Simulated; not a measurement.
# Doped leads and a thin layer: MgSe/LiBr, part 2 of 3

Wanted: conductance against doping for MgSe/LiBr. The lead is MgSe rock salt(001) and the layer set into it LiBr rock salt(001), on a common net of side 3.896 Å (+0.0 % and +0.0 % against typed lattice constants near PBE's). Layer spacings come from each crystal relaxed along the normal on that net, and the joins take the mean spacing. The first steps treat the bulk crystals alone.

PBE DFT, plane waves, PAW files (the session's first sound run).

So far. Step 3 (Band edges, crystal LiBr rock salt(001)): The searched edges give 4.91 eV, as on the mesh. Step 5 (The bulk crystal and its band edges, crystal MgSe rock …): The searched edges give 1.77 eV, as on the mesh.

The structure was built from a prototype and need not be the compound's stable phase.

## Step 6: Conductance between doped leads, carrier density 5e20 electrons a cm³

This step: PBE DFT, plane waves, PAW files; ballistic transmission by layer matching, the first crystal as both leads.

System of this step: MgSe (9) / LiBr (3). The cell holds 24 atoms: 9 Se, 9 Mg, 3 Br and 3 Li. Its edges and angles: a = 3.896 Å, b = 3.896 Å, c = 33.044 Å, α = 90.0°, β = 90.0°, γ = 90.0°. Regions: 0: MgSe, 18 atoms (9 Se and 9 Mg); 1: LiBr, 6 atoms (3 Br and 3 Li). The structure's axis is c. The cell carries charge −0.25078.

A background charge fills the lead's band edge, with occupations at 300 K and a denser mesh for the small Fermi surface.

input.yaml

```yaml
crystal:
  lattice:
    - [3.896, 0.0, 0.0]
    - [0.0, 3.896, 0.0]
    - [0.0, 0.0, 33.0436508321]
  atoms:
    - { symbol: Se, position: [0.0, 0.0, 0.0] }
    - { symbol: Mg, position: [0.5, 0.5, 0.0] }
    - { symbol: Se, position: [0.5, 0.5, 0.0833187989] }
    - { symbol: Mg, position: [0.0, 0.0, 0.0833187989] }
    - { symbol: Se, position: [0.0, 0.0, 0.1666375977] }
    - { symbol: Mg, position: [0.5, 0.5, 0.1666375977] }
    - { symbol: Se, position: [0.5, 0.5, 0.2499563966] }
    - { symbol: Mg, position: [0.0, 0.0, 0.2499563966] }
    - { symbol: Se, position: [0.0, 0.0, 0.3332751954] }
    - { symbol: Mg, position: [0.5, 0.5, 0.3332751954] }
    - { symbol: Se, position: [0.5, 0.5, 0.4165939943] }
    - { symbol: Mg, position: [0.0, 0.0, 0.4165939943] }
    - { symbol: Se, position: [0.0, 0.0, 0.4999127931] }
    - { symbol: Mg, position: [0.5, 0.5, 0.4999127931] }
    - { symbol: Se, position: [0.5, 0.5, 0.583231592] }
    - { symbol: Mg, position: [0.0, 0.0, 0.583231592] }
    - { symbol: Se, position: [0.0, 0.0, 0.6665503908] }
    - { symbol: Mg, position: [0.5, 0.5, 0.6665503908] }
    - { symbol: Br, position: [0.5, 0.5, 0.7498982586] }
    - { symbol: Li, position: [0.0, 0.0, 0.7498982586] }
    - { symbol: Br, position: [0.0, 0.0, 0.8332751954] }
    - { symbol: Li, position: [0.5, 0.5, 0.8332751954] }
    - { symbol: Br, position: [0.5, 0.5, 0.9166521322] }
    - { symbol: Li, position: [0.0, 0.0, 0.9166521322] }
total_charge: -0.25078
kpoints:
  mp_grid: { grid: [12, 12, 3] }
scf:
  occupations: { method: fermi_dirac, width: 0.02585 }
  max_iter: 120
hamiltonian:
  xc: pbe
output:
  eigenvalues: true
  transmission: { leads: [[8, 10]], kmesh: [24, 24] }
  write_potential: true
  write_density: true
  volumetric_format: npy
```

Run with:

```console
dft run input.yaml --threads 4 --pin off --max-ram 16384MiB --backend cpu --events-out ev --progress --plain --runs-dir out
```

Numbers of over 12 decimals in the logs are rounded to 6 here.

The log of the run:

```text
[...]
Crystal: 24 atoms, lattice volume = 501.563 Å³
Basis set: ecut = 420 eV, 9895 PW (Γ)
Bands: 159, of which v1, the nominal top of the filled ones, is band 132 counted from 1 (131 counted from 0)
Symmetry: 16 space group operations
[...]
k-points: 56 of 432
[...]
SCF iter   1: F=—  HF=-75528.886079 eV  |F-HF|=—  |Δ(HF+E_count)|=         —  Δρ=3.71e-3  dr2=9.32e-1  ethr=1.77e-3  ⟨swp⟩=8.3  Hψ=38059  notcnv=0  defer=295
[...]
SCF iter  19: F=-75528.782248 eV  HF=-75528.782248 eV  |F-HF|=4.01e-8  |Δ(HF+E_count)|=   2.03e-8  Δρ=1.68e-6  dr2=5.32e-8  ethr=3.78e-11  ⟨swp⟩=11.9  Hψ=36877  notcnv=0
SCF 1 converged in 19 iterations: F = -75528.782248 eV  dr2 = 5.32e-8
[...]
transmission: 440 of 4368 steps passed
transmission: 876 of 4368 steps passed
[...]
transmission: 4368 of 4368 steps passed
Second SCF, for the conductance: iteration 1, dr2 9.868e-5 eV
Second SCF, for the conductance: iteration 2, dr2 8.307e-5 eV
Second SCF, for the conductance: iteration 3, dr2 3.867e-5 eV
Second SCF, for the conductance: iteration 4, dr2 2.526e-5 eV
Second SCF, for the conductance: iteration 5, dr2 1.311e-5 eV
Second SCF, for the conductance: iteration 6, dr2 4.622e-6 eV
Second SCF, for the conductance: iteration 7, dr2 2.206e-6 eV
Second SCF, for the conductance: iteration 8, dr2 1.209e-6 eV
Second SCF, for the conductance: iteration 9, dr2 7.628e-7 eV
Second SCF, for the conductance: iteration 10, dr2 4.026e-7 eV
Second SCF, for the conductance: iteration 11, dr2 1.227e-7 eV
Second SCF, for the conductance: iteration 12, dr2 3.050e-8 eV
transmission: 440 of 4368 steps passed
transmission: 876 of 4368 steps passed
[...]
transmission: 4368 of 4368 steps passed
SCF converged after 19 iterations
Free energy (F): -75528.782248 eV
[...]
Internal energy: -75528.778343 eV  (E = F + TS)
E sigma→0 (E₀):  -75528.780296 eV
Entropy (-TS):   -0.003905 eV (-0.163 meV/atom)
Fermi energy:    8.808307 eV
[...]
--- Band table (eV; the first three rows and the last of 56) ---
  k-point 0: bands = [... 128 lower, 6.4298, 6.4646, 6.6296, 6.6296, 8.5289, 8.7427, 8.8802, 9.2688, ... 23 higher]
  k-point 1: bands = [... 128 lower, 6.4302, 6.4531, 6.6296, 6.6296, 8.5336, 8.7212, 8.9696, 9.1921, ... 23 higher]
  k-point 2: bands = [... 128 lower, 6.4336, 6.4724, 6.5673, 6.6278, 8.7774, 8.9741, 9.1768, 9.5105, ... 23 higher]
  k-point 55: bands = [... 128 lower, 4.8880, 4.8880, 4.8897, 4.9849, 8.4724, 8.6498, 8.6550, 9.1319, ... 23 higher]
--- Transmission ---
  basis      : 137 plane waves across, 48 finite elements along
  points     : 91, standing for a mesh of 24 x 24
  filling    : by a second SCF (12 iterations) under fermi_dirac of width 0.025852 eV on a mesh of 24 x 24 x 7, whose Fermi level is 8.829579 eV
  energies   : 21 from -0.258520 to 0.258520 eV about the Fermi level, 0.025852 eV apart; the leads are filled to 0.000000 eV, and channels, transmission and decay are at 0.000000 eV
  crystal 0  : Se1Mg1, at the sites [8, 10], period 2.7532 Å, over 24.78 Å; its Hamiltonian steps by up to 13.8 meV
    offset         : up to 0.0000 Å between an atom of the period and one for which it stands
    filled         : 6.7 meV over the level at which it is neutral
    channels       : 1.163194e-1 a spin
    conductance    : 5.4411e13 S/m² at 300 K; may be off by some 0.0 % by where its bands' edges are placed, 28.6 % from the k-mesh, 2.1 % from the distance to neutral
    slowest decay  : 0.0798 /Å at (0.4583, 0.3750)
  junction   : crystal 0 to crystal 0, 11.69 to 41.98 Å
    transmission   : 1.442353e-3 a spin
    conductance    : 8.7054e11 S/m² at 300 K (1.3230e12 on every other point, 8.7134e11 on every other energy)
    error estimate : 0.1 % from the energy spacing and 0.0 % from band edges of the leads and from resonances (wavevectors taken as independent; lower de), 50.8 % from the k-mesh, 33.1 % from the steps of its leads' Hamiltonians or their offsets (lay more layers), 2.2 % from the distance to neutral
    resistance     : 1.1303e0 Ω µm² beyond half of each lead's own
```

It took 15 min on 4 threads of Arm Neoverse V2, shared host; peak memory 14 GiB; 60 min of CPU time.

This step gave:

* free energy: -75528.7822 eV
* Fermi energy: 8.808 eV
* transmission at the Fermi level (a spin, zone mean): 0.001442
* channels of the lower lead: 0.1163
* potential step in the lower lead: 13.8 meV
* ballistic conductance of the lower lead: 5.44e13 S/m²
* junction conductance: 8.71e11 S/m²
* error estimates by source, in the log's order: 0.1, 0, 50.8, 33.1, 2.2 %
* resistance-area product beyond the leads: 1.130 Ω um²

One spin. The transmission, zone mean by energy, zero at the Fermi level of the second SCF:

```tsv
energy (eV)	transmission, zone mean
-0.259	0.00319
-0.233	0.00179
-0.207	0.00111
-0.181	6.0e-4
-0.155	5.6e-4
-0.129	0.00253
-0.103	0.00182
-0.078	0.00152
-0.052	0.00165
-0.026	0.00148
0.000	0.00144
0.026	0.00165
0.052	0.00196
0.078	0.00316
0.103	0.00321
0.129	0.00415
0.155	0.00547
0.181	0.00686
0.207	0.00866
0.233	0.0107
0.259	0.0128
```

One spin. Open channels, zone mean against energy, zero at the Fermi level of the second SCF:

```tsv
energy (eV)	open channels, zone mean
-0.259	0.0330
-0.233	0.0330
-0.207	0.0330
-0.181	0.0469
-0.155	0.0469
-0.129	0.0747
-0.103	0.0747
-0.078	0.0816
-0.052	0.0885
-0.026	0.0885
0.000	0.116
0.026	0.116
0.052	0.116
0.078	0.130
0.103	0.130
0.129	0.158
0.155	0.165
0.181	0.165
0.207	0.179
0.233	0.193
0.259	0.207
```

Transmission over k1 and k2. At 0.0000 eV from the Fermi level.

Ten even steps from '_' (0.000) to '@' (0.119):
```
....__________________________________________..
..__::______________________________________::__
________________________________________________
________________________________________________
________________________________________________
________________________________________________
________________________________________________
________________________________________________
________________________________________________
________________________________________________
______________________..--..____________________
______________________--@@--____________________
______________________..--..____________________
________________________________________________
________________________________________________
________________________________________________
________________________________________________
________________________________________________
________________________________________________
________________________________________________
________________________________________________
..__::______________________________________::__
....__________________________________________..
......______________________________________....
```
Columns: k1 (b1) from -0.5 to 0.458; rows upwards: k2 (b2) from -0.5 to 0.458.

Open channels of the lower lead over k1 and k2. At 0.0000 eV from the Fermi level.

Ten even steps from '_' (0.00) to '@' (2.00):
```
@@@@@@______________________________________@@@@
@@@@++______________________________________++@@
________________________________________________
________________________________________________
________________________________________________
________________________________________________
________________________________________________
________________________________________________
________________________________________________
______________________++++++____________________
____________________++++++++++__________________
____________________++++++++++__________________
____________________++++++++++__________________
______________________++++++____________________
________________________________________________
________________________________________________
________________________________________________
________________________________________________
________________________________________________
________________________________________________
________________________________________________
@@@@++______________________________________++@@
@@@@@@______________________________________@@@@
@@@@@@______________________________________@@@@
```
Columns: k1 (b1) from -0.5 to 0.458; rows upwards: k2 (b2) from -0.5 to 0.458.

G = 8.7e11 S/m² (1/G = 1.15 Ω µm²). The largest error estimate is 51 %, from the mesh across the current. In the worse lead the potential repeats within 14 meV, which the program lets pass, though it still puts 33 % of error on the junction's conductance through them.

## Step 7: Conductance between doped leads, carrier density 2e21 electrons a cm³

Another carrier density.

input.yaml: that of step 6 with these lines changed.

```diff
@@ -30,3 +30,3 @@
     - { symbol: Li, position: [0.0, 0.0, 0.9166521322] }
-total_charge: -0.25078
+total_charge: -1.00313
 kpoints:
```

The log of the run:

```text
[...]
Crystal: 24 atoms, lattice volume = 501.563 Å³
Basis set: ecut = 420 eV, 9895 PW (Γ)
Bands: 160, of which v1, the nominal top of the filled ones, is band 133 counted from 1 (132 counted from 0)
Symmetry: 16 space group operations
[...]
k-points: 56 of 432
[...]
SCF iter   1: F=—  HF=-75528.345258 eV  |F-HF|=—  |Δ(HF+E_count)|=         —  Δρ=3.45e-2  dr2=7.04e2  ethr=1.77e-3  ⟨swp⟩=8.8  Hψ=40520  notcnv=0  defer=313
[...]
SCF iter  22: F=-75521.921606 eV  HF=-75521.921606 eV  |F-HF|=1.93e-8  |Δ(HF+E_count)|=   1.04e-8  Δρ=7.80e-7  dr2=1.62e-8  ethr=3.77e-11  ⟨swp⟩=13.6  Hψ=38321  notcnv=0
SCF 1 converged in 22 iterations: F = -75521.921606 eV  dr2 = 1.62e-8
[...]
transmission: 440 of 4368 steps passed
transmission: 876 of 4368 steps passed
[...]
transmission: 4368 of 4368 steps passed
Second SCF, for the conductance: iteration 1, dr2 5.116e-5 eV
Second SCF, for the conductance: iteration 2, dr2 3.275e-5 eV
Second SCF, for the conductance: iteration 3, dr2 2.335e-6 eV
Second SCF, for the conductance: iteration 4, dr2 7.634e-7 eV
Second SCF, for the conductance: iteration 5, dr2 2.724e-7 eV
Second SCF, for the conductance: iteration 6, dr2 8.839e-8 eV
transmission: 440 of 4368 steps passed
transmission: 876 of 4368 steps passed
[...]
transmission: 4368 of 4368 steps passed
SCF converged after 22 iterations
Free energy (F): -75521.921606 eV
[...]
Internal energy: -75521.913393 eV  (E = F + TS)
E sigma→0 (E₀):  -75521.917499 eV
Entropy (-TS):   -0.008214 eV (-0.342 meV/atom)
Fermi energy:    9.304967 eV
[...]
--- Band table (eV; the first three rows and the last of 56) ---
  k-point 0: bands = [... 129 lower, 6.5161, 6.6884, 6.6884, 8.5869, 8.8087, 8.8343, 9.2751, 9.4288, ... 23 higher]
  k-point 1: bands = [... 129 lower, 6.5043, 6.6884, 6.6884, 8.5949, 8.7625, 8.9501, 9.1685, 9.3300, ... 23 higher]
  k-point 2: bands = [... 129 lower, 6.5250, 6.6282, 6.6865, 8.8360, 9.0396, 9.1116, 9.4845, 9.6502, ... 23 higher]
  k-point 55: bands = [... 129 lower, 4.9446, 4.9446, 5.0261, 8.5295, 8.6977, 8.7072, 9.1735, 9.2546, ... 23 higher]
--- Transmission ---
  basis      : 137 plane waves across, 48 finite elements along
  points     : 91, standing for a mesh of 24 x 24
[...]
filled         : 12.5 meV over the level at which it is neutral
    channels       : 2.708333e-1 a spin
[...]
slowest decay  : 0.0389 /Å at (0.1250, 0.0833)
  junction   : crystal 0 to crystal 0, 11.69 to 41.98 Å
    transmission   : 3.253098e-2 a spin
[...]
resistance     : 4.8461e-2 Ω µm² beyond half of each lead's own
```

Elapsed: 12 min, on 4 threads; peak memory 11 GiB; 48 min of CPU time.

This step gave:

| Property | Result |
| --- | --- |
| free energy | -75521.9216 eV |
| Fermi energy | 9.305 eV |
| transmission at the Fermi level (a spin, zone mean) | 0.03253 |
| channels of the lower lead | 0.2708 |
| potential step in the lower lead | 24.5 meV |
| ballistic conductance of the lower lead | 1.38e14 S/m² |
| junction conductance | 1.80e13 S/m² |
| error estimates by source, in the log's order | 0.1, 0, 26.5, 38.8, 3.2 % |
| resistance-area product beyond the leads | 0.04846 Ω um² |

One spin. Table of transmission, zone mean by energy, zero at the Fermi level of the second SCF:

```tsv
energy (eV)	transmission, zone mean
-0.259	0.0185
-0.233	0.0187
-0.207	0.0195
-0.181	0.0218
-0.155	0.0254
-0.129	0.0285
-0.103	0.0307
-0.078	0.0311
-0.052	0.0316
-0.026	0.0315
0.000	0.0325
0.026	0.0370
0.052	0.0430
0.078	0.0475
0.103	0.0492
0.129	0.0484
0.155	0.0461
0.181	0.0455
0.207	0.0491
0.233	0.0574
0.259	0.0633
```

One spin. Open channels, zone mean against energy, zero at the Fermi level of the second SCF:

```tsv
energy (eV)	open channels, zone mean
-0.259	0.165
-0.233	0.179
-0.207	0.193
-0.181	0.207
-0.155	0.215
-0.129	0.215
-0.103	0.215
-0.078	0.215
-0.052	0.229
-0.026	0.257
0.000	0.271
0.026	0.285
0.052	0.312
0.078	0.319
0.103	0.333
0.129	0.333
0.155	0.347
0.181	0.347
0.207	0.354
0.233	0.354
0.259	0.361
```

Transmission over k1 and k2. At 0.0000 eV from the Fermi level.

Ten even steps from '_' (0.000) to '@' (0.933):
```
________________________________________________
________________________________________________
________________________________________________
________________________________________________
________________________________________________
________________________________________________
________________________________________________
________________________________________________
______________________..==..____________________
____________________++++==++++__________________
__________________..++==@@==++..________________
__________________====@@@@@@====________________
__________________..++==@@==++..________________
____________________++++==++++__________________
______________________..==..____________________
________________________________________________
________________________________________________
________________________________________________
________________________________________________
________________________________________________
________________________________________________
________________________________________________
________________________________________________
________________________________________________
```
Columns: k1 (b1) from -0.5 to 0.458; rows upwards: k2 (b2) from -0.5 to 0.458.

Open channels of the lower lead over k1 and k2. At 0.0000 eV from the Fermi level.

Values, 12 rows by 16 columns, each cell a mean:
```
2.00 2.00 1.33 0.33 0.00 0.00 0.00 0.00 0.00 0.00 0.00 0.00 0.00 0.67 1.67 2.00
1.83 1.17 0.33 0.00 0.00 0.00 0.00 0.00 0.00 0.00 0.00 0.00 0.00 0.00 0.67 1.33
0.00 0.00 0.00 0.00 0.00 0.00 0.00 0.00 0.00 0.00 0.00 0.00 0.00 0.00 0.00 0.00
0.00 0.00 0.00 0.00 0.00 0.00 0.00 0.00 0.33 0.00 0.00 0.00 0.00 0.00 0.00 0.00
0.00 0.00 0.00 0.00 0.00 0.00 0.17 0.83 1.00 0.67 0.00 0.00 0.00 0.00 0.00 0.00
0.00 0.00 0.00 0.00 0.00 0.33 1.00 1.33 1.83 1.17 0.83 0.17 0.00 0.00 0.00 0.00
0.00 0.00 0.00 0.00 0.00 0.00 0.67 1.00 1.33 1.00 0.33 0.00 0.00 0.00 0.00 0.00
0.00 0.00 0.00 0.00 0.00 0.00 0.00 0.33 0.83 0.17 0.00 0.00 0.00 0.00 0.00 0.00
0.00 0.00 0.00 0.00 0.00 0.00 0.00 0.00 0.00 0.00 0.00 0.00 0.00 0.00 0.00 0.00
0.83 0.50 0.00 0.00 0.00 0.00 0.00 0.00 0.00 0.00 0.00 0.00 0.00 0.00 0.17 0.50
2.00 1.67 0.83 0.17 0.00 0.00 0.00 0.00 0.00 0.00 0.00 0.00 0.00 0.33 1.17 1.83
2.00 2.00 1.83 0.50 0.00 0.00 0.00 0.00 0.00 0.00 0.00 0.00 0.00 1.00 2.00 2.00
```
Columns: k1 (b1) from -0.5 to 0.458; rows upwards: k2 (b2) from -0.5 to 0.458.

G = 1.8e13 S/m² (1/G = 0.0557 Ω µm²), 21 times the step before of this kind. The largest error estimate is 39 %, from the leads' potential steps. In the worse lead the potential repeats within 24.5 meV, which the program lets pass, though it still puts 39 % of error on the junction's conductance through them.

[end of part 2 of 3]

[Logs are printed without paths, hosts, clocks, repeated set-up lines and the standing remarks that a program may print on its own settings, such as how far it seeks lower states.]

[Hosts, paths, dates, database ids (printed as entryN), source tags and the programs' standing remarks are cut or masked in the printed files.]
